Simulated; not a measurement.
# Simulated STM of Cr monolayer on Nb(110), started antiferromagnetic, part 5 of 5

Wanted: filled- and empty-state images of Cr monolayer on Nb(110), started antiferromagnetic.

Plane-wave DFT, PBE, built-in PAW (the session's first sound run).

So far, work function, upper face (eV): step 2 (relaxation, PBE) 3.94; step 3 (band densities for the images, PBE) 3.93; step 4 (another functional: hamiltonian.xc = "lda") 4.25; step 5 (another functional: hamiltonian.xc = "rpbe") 3.77.

## (7) A changed input: accuracy = "high"

Level of this step: plane-wave DFT, PBE, built-in PAW; Tersoff-Hamann images.

Another changed input: it repeats the earlier run that gave the images with accuracy to high; its output block differs too.

Contents of input.yaml:

```yaml
crystal:
  lattice:
    - [4.6669047558, 0.0, 0.0]
    - [0.0, 3.3, 0.0]
    - [0.0, 0.0, 26.1203839893]
  atoms:
    - { symbol: Nb, position: [0.0, 0.0, 0.3254163493] }
    - { symbol: Nb, position: [0.5, 0.5, 0.3254163493] }
    - { symbol: Nb, position: [0.0, 0.5, 0.4147508851] }
    - { symbol: Nb, position: [0.5, 0.0, 0.4147508851] }
    - { symbol: Nb, position: [0.0, 0.0, 0.5046405409] }
    - { symbol: Nb, position: [0.5, 0.5, 0.5046405575] }
    - { symbol: Nb, position: [0.0, 0.5, 0.5946384038] }
    - { symbol: Nb, position: [0.5, 0.0, 0.594638421] }
    - { symbol: Cr, position: [0.0, 0.0, 0.6750540191], spin: 3.0 }
    - { symbol: Cr, position: [0.5, 0.5, 0.6750540347], spin: -3.0 }
magnetization:
  spin_polarized: true
kpoints:
  mp_grid: { grid: [14, 18, 1] }
hamiltonian:
  xc: pbe
scf:
  occupations: { method: fermi_dirac, width: 0.05 }
  convergence: { dr2_threshold: 1.0e-09 }
  n_extra_bands: 22
efield:
  axis: 3
  dipole_correction: true
  ramp_position: 0.97
  ramp_width: 0.06
output:
  band_densities: [{ e_range: [-1.0, 0] }, { e_range: [0, 1.0] }]
  write_potential: true
  write_density: true
  volumetric_format: npy
accuracy: high
```

Launch:

```
$ dft run input.yaml --threads 8 --pin off --max-ram 12288MiB --backend cpu --events-out ev --progress --plain --runs-dir out
```

Numbers of over 12 decimals in the logs are rounded to 6 here.

The log of the run:

```text
[...]
Crystal: 10 atoms, lattice volume = 402.274 Å³
Basis set: ecut = 420 eV, 7915 PW (Γ)
Bands: 88, of which v1, the nominal top of the filled ones, is band 66 counted from 1 (65 counted from 0)
Symmetry: 4 space group operations
k-points: 80 of 252
[...]
Starting moments: Σ|m| = 6 μB on 2 of 10 sites
[...]
SCF iter   1: F=—  HF=-43176.505223 eV  |F-HF|=—  |Δ(HF+E_count)|=         —  Δρ=3.94e-2 (↑3.94e-2 ↓3.94e-2)  dr2=1.47e2  dr2_m=1.82e-1  M=-0.000 μB ∫|m|=5.639 μB  β_m=0.30  ethr=3.10e-3  p=0.000 e·Å  D=3.08e-6 V/Å  ΔV_dip=-0.00 eV  dr2_dipole=2.24e0  V_vac-E_F(+/−)=6.79/6.79 eV  ⟨swp⟩=8.8  Hψ=67110  notcnv=0  defer=302
[...]
SCF iter  16: F=-43168.761853 eV  HF=-43168.761853 eV  |F-HF|=0.00e0  |Δ(HF+E_count)|=  2.55e-10  Δρ=1.31e-7 (↑1.23e-7 ↓1.31e-7)  dr2=1.84e-10  dr2_m=2.78e-11  M=0.000 μB ∫|m|=7.343 μB  ethr=1.00e-12  p=0.053 e·Å  D=2.38e-2 V/Å  ΔV_dip=-0.62 eV  dr2_dipole=7.26e-12  V_vac-E_F(+/−)=3.93/4.55 eV  ⟨swp⟩=11.8  Hψ=63106  notcnv=0
SCF 1 converged in 16 iterations: F = -43168.761853 eV  dr2 = 1.84e-10
[...]
SCF converged after 16 iterations
Magnetization: 0.0000 μB (66.0000 up, 66.0000 down)
Absolute magnetization: 7.3474 μB (∫|ρ↑−ρ↓|, with the PAW one-centre terms)
[...]
Per-site moments (μB) at R_I (Å): [(0.011364, 1.178877), (-0.011364, 1.178877), (0.011172, 1.178877), (-0.011173, 1.178877), (-0.064014, 1.178877), (0.064013, 1.178877), (-0.216745, 1.101811), (0.216745, 1.101811), (2.928597, 1.101811), (-2.928597, 1.101811)]
Free energy (F): -43168.761853 eV
[...]
Internal energy: -43168.648493 eV  (E = F + TS)
E sigma→0 (E₀):  -43168.705173 eV
Entropy (-TS):   -0.113359 eV (-11.336 meV/atom)
Fermi energy:    5.188461 eV
Dipole field:    D = 0.023786 V/Å  (p = 0.052880 e·Å, saw-weighted, corrected)
Work function:   Φ+ = 3.9275 eV   Φ− = 4.5488 eV
[...]
--- Band table (eV; the first three rows and the last of 160) ---
  k-point 0 ↑: bands = [... 62 lower, 5.1552, 5.2448, 5.2728, 5.3665, 5.9539, 5.9662, 6.1436, 6.3985, ... 18 higher]
  k-point 1 ↑: bands = [... 62 lower, 5.0365, 5.1872, 5.2591, 5.3589, 5.8720, 5.9380, 6.1098, 6.3582, ... 18 higher]
  k-point 2 ↑: bands = [... 62 lower, 4.7880, 4.9978, 5.2220, 5.3380, 5.7005, 5.8036, 6.0109, 6.3011, ... 18 higher]
  k-point 79 ↓: bands = [... 62 lower, 5.0246, 5.2167, 5.3924, 6.0538, 6.0957, 6.1207, 6.1844, 6.6665, ... 18 higher]
--- Band densities, each state counted as filled ---
  window                                       electrons  max residual (eV)  cut levels
  e_range: [-1, 0]                   8.007937 + 8.007937             2.2e-6           0
  e_range: [0, 1]                    4.646825 + 4.646825             3.7e-4           0
```

Run time: 3.1 min. Hardware: 8 threads of Arm Neoverse V2, shared host; peak memory 5.8 GiB.

Numbers from this step:

* energy at zero smearing: -43168.7052 eV
* work function, upper face: 3.927 eV
* work function, lower face: 4.549 eV
* dipole along the normal: 0.05288 e·Å
* decay constant at -1 V: 1.100 Å⁻¹
* decay constant at +1 V: 0.9604 Å⁻¹
* step between the vacuum levels: -0.6213 eV

Tip height over the top atom over a1 and a2. Constant current at the density 7.410e-04 e/Å^3, sample bias -1 V.

Ten even steps from '0' (2.991 Å) to '9' (3.008 Å):
```
225899741014799852
125899741014799852
125899741014799852
125799741014799752
124799741014799742
014799741014799741
014799741014799741
014799741114799741
014799742124799741
014799752125799741
014799852125899741
014799852125899741
014799852125899741
014799852125899741
014799852125899741
014799852125899741
014799752125799741
014799742124799741
014799741114799741
014799741014799741
014799741014799741
124799741014799742
125799741014799752
125899741014799852
125899741014799852
225899741014799852
225899741014799852
```
Columns: a1 from 0 to 0.944; rows upwards: a2 from 0 to 0.963.

Tip height over the top atom over a1 and a2. Constant current at the density 7.410e-04 e/Å^3, sample bias -1 V, tip polarisation 0.4 along the up spin.

Ten even steps from '0' (2.93 Å) to '9' (3.05 Å):
```
999987543234578999
999987543234578999
999886543234568899
999876532223567899
998876432223467889
888876432123467888
888765421112456788
887765321112356778
777765321012356777
777654310001345677
777654310001345677
776654310001345667
776654210001245667
776654210001245667
776654310001345667
777654310001345677
777654310001345677
777765321012356777
887765321112356778
888765421112456788
888876432123467888
998876432223467889
999876532223567899
999886543234568899
999987543234578999
999987543234578999
999987543234578999
```
Columns: a1 from 0 to 0.944; rows upwards: a2 from 0 to 0.963.

Tip height over the top atom over a1 and a2. Constant current at the density 1.720e-03 e/Å^3, sample bias +1 V.

Values in Å, 12 rows by 16 columns, each cell a mean:
```
3.018 3.017 3.014 3.009 3.002 2.994 2.985 2.978 2.976 2.979 2.986 2.994 3.003 3.010 3.014 3.017
3.011 3.010 3.009 3.007 3.002 2.996 2.990 2.985 2.983 2.985 2.991 2.997 3.003 3.007 3.010 3.010
3.001 3.001 3.002 3.003 3.002 3.000 2.997 2.995 2.994 2.995 2.997 3.000 3.002 3.003 3.002 3.001
2.989 2.991 2.994 2.999 3.002 3.005 3.005 3.005 3.005 3.005 3.005 3.004 3.002 2.998 2.994 2.991
2.979 2.982 2.988 2.995 3.003 3.008 3.012 3.014 3.014 3.014 3.011 3.008 3.002 2.995 2.987 2.982
2.975 2.978 2.985 2.994 3.003 3.010 3.015 3.017 3.019 3.017 3.014 3.009 3.002 2.993 2.984 2.977
2.976 2.979 2.986 2.995 3.003 3.010 3.014 3.016 3.017 3.016 3.013 3.009 3.002 2.994 2.985 2.978
2.983 2.985 2.990 2.996 3.003 3.007 3.010 3.010 3.011 3.010 3.009 3.007 3.002 2.996 2.990 2.985
2.994 2.996 2.998 3.000 3.002 3.002 3.002 3.001 3.000 3.001 3.002 3.002 3.002 3.000 2.997 2.995
3.005 3.006 3.006 3.005 3.002 2.998 2.994 2.990 2.989 2.990 2.994 2.999 3.003 3.005 3.006 3.006
3.014 3.014 3.012 3.008 3.002 2.995 2.987 2.981 2.979 2.982 2.988 2.996 3.003 3.008 3.012 3.014
3.019 3.018 3.015 3.009 3.002 2.993 2.984 2.977 2.975 2.978 2.985 2.994 3.003 3.010 3.015 3.018
```
Columns: a1 from 0 to 0.944; rows upwards: a2 from 0 to 0.963.

Tip height over the top atom over a1 and a2. Constant current at the density 1.720e-03 e/Å^3, sample bias +1 V, tip polarisation 0.4 along the up spin.

Ten even steps from '0' (2.91 Å) to '9' (3.10 Å):
```
999864310001346899
998764310001346789
998764310001346789
998764310001346789
888754210001245788
887654210001245678
877654210001245677
777653210001235677
776543210001234567
666543210001234566
666543210001234566
665543210001234556
665543210001234556
665543210001234556
665543210001234556
666543210001234566
666543210001234566
776543210001234567
777653210001235677
877654210001245677
887654210001245678
888754210001245788
998764310001346789
998764310001346789
998764310001346789
999864310001346899
999864310001346899
```
Columns: a1 from 0 to 0.944; rows upwards: a2 from 0 to 0.963.

| quantity | this run | earlier run | difference |
| --- | --- | --- | --- |
| work function, upper face (eV) | 3.927 | 3.927 | 2.8e-4 |
| work function, lower face (eV) | 4.549 | 4.549 | -8.8e-5 |
| dipole along the normal (e·Å) | 0.05288 | 0.05291 | -3.0e-5 |
| decay constant at -1 V (Å⁻¹) | 1.100 | 1.101 | -5.5e-4 |
| corrugation at -1 V, setpoint from 3 Å (Å) | 0.01680 | 0.01673 | 7.0e-5 |
| corrugation at -1 V, setpoint from 3 Å, polarised tip (Å) | 0.1260 | 0.1252 | 8.0e-4 |
| decay constant at +1 V (Å⁻¹) | 0.9604 | 0.9610 | -6.1e-4 |
| corrugation at +1 V, setpoint from 3 Å (Å) | 0.04555 | 0.04512 | 4.3e-4 |

Nothing in the table moves by 0.01 in its unit (for the dipole 0.5 % and 5e-5 e·Å). The run took 16 SCF cycles against 15.

## (8) Results

```json
{
  "work function": "3.93 eV",
  "filled states, sample bias -0.3 V, setpoint the mean density at 3 Å": "corrugation 0.040 Å, highest 1.2 Å off the nearest upper atom (Cr)",
  "filled states, sample bias -0.3 V, setpoint the mean density at 5 Å": "corrugation 0.0087 Å, too flat to name a site",
  "filled states, sample bias -1 V, setpoint the mean density at 3 Å": "corrugation 0.017 Å, highest 1.2 Å off the nearest upper atom (Cr)",
  "filled states, sample bias -1 V, setpoint the mean density at 5 Å": "corrugation 0.0070 Å, too flat to name a site",
  "filled states, sample bias -2 V, setpoint the mean density at 3 Å": "corrugation 0.027 Å, highest 0.9 Å off the nearest upper atom (Nb)",
  "filled states, sample bias -2 V, setpoint the mean density at 5 Å": "corrugation 0.0099 Å, too flat to name a site",
  "empty states, sample bias +0.3 V, setpoint the mean density at 3 Å": "corrugation 0.037 Å, highest over Cr",
  "empty states, sample bias +0.3 V, setpoint the mean density at 5 Å": "corrugation 0.0012 Å, too flat to name a site",
  "empty states, sample bias +1 V, setpoint the mean density at 3 Å": "corrugation 0.045 Å, highest over Cr",
  "empty states, sample bias +1 V, setpoint the mean density at 5 Å": "corrugation 0.0019 Å, too flat to name a site",
  "empty states, sample bias +2 V, setpoint the mean density at 3 Å": "corrugation 0.050 Å, highest over Cr",
  "empty states, sample bias +2 V, setpoint the mean density at 5 Å": "corrugation 0.0021 Å, too flat to name a site"
}
```

**Reading.** The bright spots lie over a site between the upper atoms or, by bias and height, over a point to the side of Nb in the filled states and over Cr in the empty states, with corrugations from 0.0012 to 0.050 Å. Between 3 and 5 Å the density falls as exp(−2κz) with κ from 0.86 to 1.13 Å⁻¹, so the current drops by a factor of 5.6 to 9.6 per ångström. A spin-polarised tip changes the corrugation; over all biases run the largest change is from 0.045 to 0.19 Å. Atoms of opposite moment, alike to a plain tip, then look different. The Tersoff-Hamann model takes an s-wave tip and leaves out forces between tip and sample. The in-plane cell was held at the value typed in, not relaxed. The magnetic order is the one reached from the typed start; other orders were not compared. Spin-orbit coupling is left out.

[Logs are printed without paths, hosts, clocks, repeated set-up lines and the standing remarks that a program may print on its own settings, such as how far it seeks lower states.]

[Hosts, paths, dates, database ids (printed as entryN), source tags and the programs' standing remarks are cut or masked in the printed files.]
